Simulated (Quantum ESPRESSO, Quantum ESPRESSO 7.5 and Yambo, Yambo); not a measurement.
# As (buckled honeycomb monolayer): one start, several treatments of the self-energy

Aim: compare treatments of exchange, screening and correlation for the gap of As (buckled honeycomb monolayer).

Program: Quantum ESPRESSO 7.5 and Yambo 5.3.0. Level of theory: PBE and many-body steps on it, plane waves. Results are calculated unless marked as measured.

## 1. Set-up

The cell holds 2 atoms: 2 As. Its edges and angles: a = 3.611 Å, b = 3.611 Å, c = 14.000 Å, α = 90.0°, β = 90.0°, γ = 120.0°. Vacuum lies along c.

The structure was relaxed with PBE. The runs that relaxed it are not among those shown.

## 2. Empty states on the mesh, 6×6×1 mesh, 225 bands

This step: Quantum ESPRESSO 7.5; DFT, PBE, plane waves, norm-conserving pseudopotentials.

The sums over transitions need many empty states on a uniform mesh; this step solves for them.

The input, pw.in:

```
&control
  calculation = 'nscf'
  prefix = 'x'
  outdir = 'o'
  pseudo_dir = 'pseudo'
/
&system
  ibrav = 0
  nat = 2
  ntyp = 1
  ecutwfc = 76.0
  nbnd = 225
  force_symmorphic = .true.
/
&electrons
  conv_thr = 1e-9
  electron_maxstep = 80
  diago_full_acc = .true.
  diago_thr_init = 5e-6
/
ATOMIC_SPECIES
  As 74.922 As.upf
CELL_PARAMETERS angstrom
  3.6113928119 0.0000000000 0.0000000000
  -1.8056964060 3.1275579181 0.0000000000
  0.0000000000 0.0000000000 14.0000000000
ATOMIC_POSITIONS crystal
  As 0.3333333333 0.6666666667 0.4503491445
  As 0.6666666667 0.3333333333 0.5496508555
K_POINTS automatic
  6 6 1 0 0 0
```

The run is started by

```bash
$ OMP_NUM_THREADS=1 mpirun -n 4 pw.x -nk 4 -in pw.in > pw.out
```

Output:

```text
Program PWSCF v.7.5 starts

     This program is part of the open-source Quantum ESPRESSO suite
     for quantum simulation of materials; please cite
         "P. Giannozzi et al., J. Phys.:Condens. Matter 21 395502 (2009);
         "P. Giannozzi et al., J. Phys.:Condens. Matter 29 465901 (2017);
         "P. Giannozzi et al., J. Chem. Phys. 152 154105 (2020);
     in publications or presentations arising from this work. More details at

     Atomic positions and unit cell read from directory:
     o/x.save/

     Message from routine setup:
[...]
67.8166

          k = 0.0000 0.3849 0.0000 ( 11944 PWs)   bands (ev):

[...]
29.6949  29.9048  29.9395  30.4629  30.6375  31.1528  31.4642  31.5106
     [... 17 further rows ...]
    67.9047  68.0835  68.2906  68.5945  68.7537  68.9222  68.9665  69.2437
    69.3829

          k = 0.0000-0.5774 0.0000 ( 11918 PWs)   bands (ev):

     [... further k-points ...]

     highest occupied, lowest unoccupied level (ev):    -1.1908    0.4471

     XML data file, pseudopotentials, collected wavefunctions

=------------------------------------------------------------------------------=
   JOB DONE.
=------------------------------------------------------------------------------=
```

Wall time 59 s (4 MPI ranks of Arm Neoverse V1, shared host); peak memory 1.1 GiB.

Numbers from this step:

| Item | Value |
| --- | --- |
| gap | 1.638 eV |
| k of the valence top | 0, 0, 0 |
| k of the conduction bottom | 0, 0.3333, 0 |
| least direct gap | 1.936 eV |
| k points computed | 7 |
| lowest point of the top converged band, above the valence top | 66.9914 eV |

On this mesh the gap is 1.638 eV.

The density comes from a self-consistent run that is not shown.

## 3. Conversion and set-up

This step: Yambo 5.3.0; conversion and set-up on PBE, plane waves, norm-conserving pseudopotentials.

The states are converted to the many-body program's format and the q mesh is built.

The run is started by

```bash
$ (cd o/x.save; p2y > p2y.log; mv SAVE ../..); yambo > setup.log
```

Output:

```text
 Yambo, version 5.3.0

 [02] CORE Variables Setup
 =========================

  [02.01] Unit cells
  ==================

  Cell kind             :  HCP
  Atoms in the cell     :  As
  number of As atoms    :  2

  List of atomic masses
  Mass of As    :  74.92200

  List of atomic coordinates    : [cc]
  As1       : -0.40422E-09   3.9402       11.915      order 1
  As2       :   3.41227   1.97008  14.54165  order 2

  Alat factors          :   6.82454   5.91023  26.45617 [a.u.]
  Direct lattice volume :   1067.10    [a.u.]
  Direct lattice vectors:  A[ 1 ]  A[ 2 ]  A[ 3 ]
[...]
BZ  Q-points                                      :   36

 K/Q-points units:
 rlu = crystal or reduced units; cc = cartesian coordinates; iku = interal k-units

 Q [1]          [rlu]:  0.000000  0.000000  0.000000
 Q [2]          [rlu]:  0.10868E-16  0.16667       0.0000
 Q [3]          [rlu]:  0.21736E-16  0.33333       0.0000
 Q [4]          [rlu]: -0.32605E-16 -0.50000       0.0000
 Q [5]          [rlu]:  0.166667  0.166667  0.000000
 Q [6]          [rlu]:  0.166667  0.333333  0.000000
 Q [7]          [rlu]:  0.333333  0.333333  0.000000

  [03.01] X indexes
  =================

   [03.01.01] Sigma indexes
   ========================

 [06] Game Over & Game summary
```

## 4. G0W0, Godby-Needs plasmon pole

Now the one-shot GW correction: screening in the RPA, then the self-energy of the levels asked for.

This step: G0W0 on PBE, plane waves, norm-conserving pseudopotentials.

The input, gw2.in:

```
HF_and_locXC
gw0
dyson
ppa
em1d
rim_cut
rim_w
RandQpts= 3000000
RandGvec= 100 RL
CUTGeo= "slab z"
RandGvecW= 9 RL
EXXRLvcs= 76 Ry
VXCRLvcs= 304 Ry
Chimod= "HARTREE"
% BndsRnXp
 1 | 112 |
%
NGsBlkXp= 9.5 Ry
% LongDrXp
 1 | 1 | 0 |
%
% GbndRnge
 1 | 112 |
%
DysSolver= "n"
ExtendOut
PPAPntXp= 27.21138 eV
% QPkrange
 1 | 1 | 14 | 17 |
 3 | 3 | 14 | 17 |
%
```

The run is started by

```bash
$ OMP_NUM_THREADS=1 mpirun -n 4 yambo -F gw2.in -J gw2 -C gw2 > gw2.log
```

Output:

```text
 Yambo, version 5.3.0

 [02] CORE Variables Setup
 =========================

  [... cell, symmetries and grids as in the set-up ...]

  [02.05] Energies & Occupations
  ==============================

  [X] === General ===
  [X] Electronic Temperature                        :  0.000000  0.000000 [eV K]
  [X] Bosonic    Temperature                        :  0.000000  0.000000 [eV K]
  [X] Finite Temperature mode                       : no
  [X] El. density                                   :  0.18972E+24 [cm-3]
  [X] Fermi Level                                   : -1.190779 [eV]

  [X] === Gaps and Widths ===
  [X] Conduction Band Min                           :  1.637909 [eV]
  [X] Valence Band Max                              :  0.000000 [eV]
  [X] Filled Bands                                  :  15
  [X] Empty Bands                                   :   16  225
  [X] Direct Gap                                    :  1.935692 [eV]
  [X] Direct Gap localized at k                     :  1
  [X] Indirect Gap                                  :  1.637909 [eV]
  [X] Indirect Gap between kpts                     :  1  3
  [X] Last valence band width                       :  1.955912 [eV]
  [X] 1st conduction band width                     :  1.154846 [eV]

 [03] Transferred momenta grid and indexing
 ==========================================

 IBZ Q-points                                      :   7
 BZ  Q-points                                      :   36

 K/Q-points units:
 rlu = crystal or reduced units; cc = cartesian coordinates; iku = interal k-units

 Q [1]          [rlu]:  0.000000  0.000000  0.000000
 Q [2]          [rlu]:  0.10868E-16  0.16667       0.0000
 Q [3]          [rlu]:  0.21736E-16  0.33333       0.0000
 Q [4]          [rlu]: -0.32605E-16 -0.50000       0.0000
 Q [5]          [rlu]:  0.166667  0.166667  0.000000
 Q [6]          [rlu]:  0.166667  0.333333  0.000000
 Q [7]          [rlu]:  0.333333  0.333333  0.000000

 [04] Coloumb potential Random Integration (RIM)
 ===============================================

 Performing RIM of v_slab

  [04.01] RIM initialization
  ==========================

  * Diagonal components only detected *

  8 x (sBL volume)        :  0.051656 [a.u.]
  sBZ random points       :  3000000
  Points outside the sBZ  :  24000829
  RL volume               :  0.232453 [a.u.]
  Integrated volume       :  0.232445 [a.u.]

  [04.02] RIM integrals
  =====================

  Gamma point sphere radius             :  0.041603 [a.u.]
  Points outside the sphere             :  2398884
  [Int_sBZ(q=0) 1/q^2]*(Vol_sBZ)^(-1/3) =:  7.487273
                                 should be <:  7.795600

  Summary of Coulomb integrals for non-metallic bands |Q|[au] RIM/Bare

  Q [1] 0.100000E-4 0.960449 * Q [2] 0.177184 0.997450
  Q [5] 0.306892 1.024425 * Q [3] 0.354368 1.023516
  Q [6] 0.468785 1.017616 * Q [4] 0.531552 1.014593
  Q [7] 0.613783 1.011288
  Non-periodic chartesian directions : none
  Optical renormalization            :  26.45617 [au]
  Polarizability dimension           : length

 [05] Coloumb potential CutOffslab
 =================================

 Cut directionsZ
 Slab Cutoff:Z
 Symmetry test passed : yes

 [06] Dipoles
 ============

  [06.01] Setup: observables and procedures
  =========================================

 [07] Dynamic Dielectric Matrix (PPA)
 ====================================

 [WR./gw2//ndb.pp]---------------------------------------------------------------
  Brillouin Zone Q/K grids (IBZ/BZ)                :    7   36    7   36
  RL vectors                                       :  14617 [WF]
  Coulomb cutoff potential                         : slab z
  Electronic Temperature                           :  0.000000 [K]
  Bosonic    Temperature                           :  0.000000 [K]
  PPA    diel. fun.  energies                      : Perdew, Burke & Ernzerhof(X)+Perdew, Burke & Ernzerhof(C)
  wavefunctions                                    : Perdew, Burke & Ernzerhof(X)+Perdew, Burke & Ernzerhof(C)
[...]
X poles                                          :  100.0000 [o/o]
  RL vectors in the sum                            :  14617
  [r,Vnl] included                                 : yes
  Field direction                                  :  0.707107E-5  0.707107E-5   0.00000
  BZ energy Double Grid                            : no
  BZ energy DbGd points                            : 0
  BZ Q point size factor                           : -1.000000
  X Optical Averaged directions                    : none

 [08] Local Exchange-Correlation + Non-Local Fock
 ================================================

 [VXC] Plane waves :   95457
 [EXS] Plane waves :  12073

 QP @ state[ 1 ] K range:  1  1
 QP @ state[ 1 ] b range:  14  17
 QP @ state[ 2 ] K range:  3  3
 QP @ state[ 2 ] b range:  14  17

 [xc] Functional : Perdew, Burke & Ernzerhof(X)+Perdew, Burke & Ernzerhof(C)
 [xc] LIBXC used to calculate xc functional
  PP Number of Atomic Species                      :  1
  NLCC RL compoments                               :   95457
  PP Number of Atomic Species                      :  1
  NLCC RL compoments                               :   95457

 [xc] E_xc :  -21.87158 [Ha]
      E_xc :  -43.74316 [Ry]

  Local XC kind (lXC) : Perdew, Burke & Ernzerhof(X)+Perdew, Burke & Ernzerhof(C)
  Non-Local XC kind (nlXC) : Hartree-Fock

  Corrections @ K [1] :  [eV]
 <14|nlXC|14> = -15.51940  0.15273E-16 <14|lXC|14> = -13.27479  0.37763E-15
 <15|nlXC|15> = -15.51942 -0.67393E-19 <15|lXC|15> = -13.27479  0.47204E-16
 <16|nlXC|16> = -8.987752  0.27266E-17 <16|lXC|16> = -12.19209  0.18882E-15
 <17|nlXC|17> = -9.078108  0.65884E-18 <17|lXC|17> = -12.53426  0.000000

  Corrections @ K [3] :  [eV]
 <14|nlXC|14> = -15.53026 -0.75883E-18 <14|lXC|14> = -12.67475  0.28323E-15
 <15|nlXC|15> = -14.72921  0.11610E-17 <15|lXC|15> = -11.95550  0.000000
 <16|nlXC|16> = -7.644538 -0.11310E-17 <16|lXC|16> = -10.51954  0.14161E-15
 <17|nlXC|17> = -6.598290  0.19190E-17 <17|lXC|17> = -10.33825 -0.94408E-16

 [09] Dyson equation: Newton solver
 ==================================

  [09.01] RIM-W interpolation
  ===========================

  [WARNING] RIM-W works only for 2D semiconductors with slab cutoff
  Found compatible q grid: 2D
  q_min[ 1 ]:  0.16667      0.11217E-11   0.0000     [rlu]
   0.166667  0.083333  0.000000 [iku]
  q_min[ 2 ]:  0.10868E-16  0.16667       0.0000     [rlu]
   0.10868E-16  0.16667       0.0000     [iku]
  G-vectors :   9
  G-vectors loaded:   63
  Number of interpolated frequencies:  2

  Evaluating coefficients q = 0
  Evaluating coefficients q = 0

  [09.02] RIM-W integrals
  =======================

  8 x (sBL volume)        :  0.051656 [a.u.]
  sBZ random points       :  3000000
  Points outside the sBZ  :  24000829
  RL volume               :  0.232453 [a.u.]
  Integrated volume       :  0.232445 [a.u.]

  [09.03] RIM integrals
  =====================

  Comparison between head Wc = W - v averages: < Wc > [au] RIM-W/RIM

   < -Wc [Q = 1] > 0.364971E-1 0.486814E-4 * < -Wc [Q = 2] > 0.005330 0.005141
   < -Wc [Q = 3] > 0.976153E-3 0.954984E-3 * < -Wc [Q = 4] > 0.326171E-3 0.322316E-3
   < -Wc [Q = 5] > 0.001432 0.001398 * < -Wc [Q = 6] > 0.469397E-3 0.464413E-3
   < -Wc [Q = 7] > 0.218551E-3 0.217087E-3

  Comparison between head Wc = W - v averages: < Wc > [au] RIM-W/RIM

   < -Wc [G = 1,G`=0] > 0.364971E-1 0.486814E-4 * < -Wc [G = 2,G`=0] >-0.002024 0.000000
   < -Wc [G = 3,G`=0] >-0.002024 0.000000 * < -Wc [G = 4,G`=0] > 0.704476E-4  0.00000
   < -Wc [G = 5,G`=0] > 0.704684E-4  0.00000 * < -Wc [G = 6,G`=0] > 0.517230E-4  0.00000
   < -Wc [G = 7,G`=0] > 0.516969E-4  0.00000 * < -Wc [G = 8,G`=0] >-0.169400E-4  0.00000
   < -Wc [G = 9,G`=0] >-0.169378E-4  0.00000

 [10] G0W0 (W PPA)
 =================

 [  GW  ] Bands range     :    1  112
 [GW/PPA] G damping       :  0.100000 [eV]

 QP @ state[ 1 ] K range:  1  1
 QP @ state[ 1 ] b range:  14  17
 QP @ state[ 2 ] K range:  3  3
 QP @ state[ 2 ] b range:  14  17

  Sc/G bands                                       :    1  112
  Sc/G damping                                     :  0.100000 ev
  Sc bands terminator                              : no
  Sx RL components                                 :  12073

  QP @ state[ 1 ] K range                          :  1  1
  QP @ state[ 1 ] b range                          :  14  17
  QP @ state[ 2 ] K range                          :  3  3
  QP @ state[ 2 ] b range                          :  14  17
  GF energies kind                                 : Perdew, Burke & Ernzerhof(X)+Perdew, Burke & Ernzerhof(C)
  GF WF`s kind                                     : Perdew, Burke & Ernzerhof(X)+Perdew, Burke & Ernzerhof(C)
  Xs energies kind                                 : Perdew, Burke & Ernzerhof(X)+Perdew, Burke & Ernzerhof(C)
  Xs WF`s kind                                     : Perdew, Burke & Ernzerhof(X)+Perdew, Burke & Ernzerhof(C)

 [14] Game Over & Game summary
```

This step gave:

- G0W0 gap on the points computed: 2.850 eV
- starting gap on the mesh: 1.638 eV
- k of the valence top: 0, 0, 0
- k of the conduction bottom: 0, 0.3333, 0
- least direct G0W0 gap on the computed points: 3.236 eV
- Z at the valence top: 0.7382
- Z at the conduction bottom: 0.7454

The gap on the mesh goes from 1.64 eV to 2.85 eV, a correction of +1.21 eV.

[end of part 1 of 2]

[Paths, hosts, dates, memory and timing lines, banners, echoed tables and standing remarks are left out of the program output.]

[Logs are printed without paths, hosts, clocks, repeated set-up lines and the standing remarks that a program may print on its own settings, such as how far it seeks lower states.]

[Runs of the session that timed out or met a known fault of the program may be left out.]

[Hosts, paths, dates, database ids (printed as entryN), source tags and the programs' standing remarks are cut or masked in the printed files.]
